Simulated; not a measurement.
# MgO in GaN: predicting the transmission of holes through a thicker layer

How it was computed: unnamed code, plane waves with PAW datasets, PBE. A layer of MgO (rock salt 001) is set into GaN (rock salt 001), which serves as both leads, on a net of side 3.019 Å (strains of 0.0 % for the lead and +0.5 % for the layer, against typed lattice constants near PBE's), with spacings from relaxations of each crystal; the joins are as laid, not relaxed. T is the transmission of one spin for holes 0.15 eV into the lead's valence band (from the first grid energy with a channel), at one wavevector off the zone centre across the current, summed over the channels open there; d is the cell's length less the lead's stretch. The valence offset, layer less lead, is −2.43 eV between the band edges, whatever their valley.

The runs shown:

| stack (planes) | d (Å) | T |
| --- | --- | --- |
| GaN 8 / MgO 1 | 2.13 | 0.1 |
| GaN 8 / MgO 2 | 4.25 | 6.69e−3 |
| GaN 8 / MgO 4 | 8.49 | 9.33e−6 |
| GaN 8 / MgO 5 | 10.61 | 1.91e−7 |

Task: A further stack, GaN 8 / MgO 7, has d = 14.86 Å. Fit T ∝ exp(−βd) to the rows shown and predict its T.

Working: Take y = ln T: −2.30, −5.01, −11.58 and −15.47. The means are d = 6.37 Å and y = −8.59; Σ(Δd Δy) = −69.79 and Σ(Δd)² = 44.94, so the slope is −1.553 Å⁻¹ (β = 1.553 Å⁻¹). At d = 14.86 Å, y = −8.59 − 1.553 × 8.49 = −21.77, or T = 3.50e−10.

Check: The run gave T = 4.98e−11. The prediction is 7.02 times that, too high by a factor of 7. Step by step the slopes are 1.28, 1.55, 1.83 and 1.94 Å⁻¹, rising with thickness. How much of this is a real bend and how much error of the rows wasn't traced.

Caveats: The energy is tied to a grid of 0.05 eV, and to each cell's own Fermi level, so its depth in the band drifts by up to a step between stacks, which bends ln T. Semilocal functionals make gaps too small, often by an eV or more, which enters masses, offsets and β. No spin-orbit coupling. Series are chosen for lead steps under 40 meV (30 for wells), a barrier that blocks and a steady trend in the rows shown; the data set holds 236 series of this kind, and not all pass.

Measured cost of this study's runs, whether or not they are used above (PBE), all on 4 threads of AMD EPYC 9R45 (Zen 5), shared host:

| run | formula | atoms | k-mesh | cutoff | runs | wall time |
| --- | --- | --- | --- | --- | --- | --- |
| cell relaxation | MgO | 4 | 8×8×6 | 420 eV | 1 | 0.82 s |
| SCF and bands | MgO | 4 | 8×8×6 | 420 eV | 1 | 0.63 s |
| cell relaxation | GaN | 4 | 8×8×6 | 420 eV | 1 | 0.92 s |
| SCF and bands | GaN | 4 | 8×8×6 | 420 eV | 1 | 0.97 s |
| SCF and transmission | MgGa8N8O | 18 | 8×8×1 | 420 eV | 1 | 3.5 s |
| SCF and transmission | MgGa4N4O | 20 | 8×8×1 | 420 eV | 1 | 3.3 s |
| SCF and transmission | MgGa2N2O | 24 | 8×8×1 | 420 eV | 1 | 4.4 s |
| SCF and transmission | Mg5Ga8N8O5 | 26 | 8×8×1 | 420 eV | 1 | 6.4 s |
| SCF, transmission and DOS | Mg7Ga8N8O7 | 30 | 8×8×1 | 420 eV | 2 | 8.6 to 9.1 s each |
| align-bands (post-processing) | Mg7Ga8N8O7 | 30 | – | – | 1 | 0.06 s |
| relaxation of atoms | Mg7Ga8N8O7 | 30 | 8×8×1 | 420 eV | 1 | 14 s |
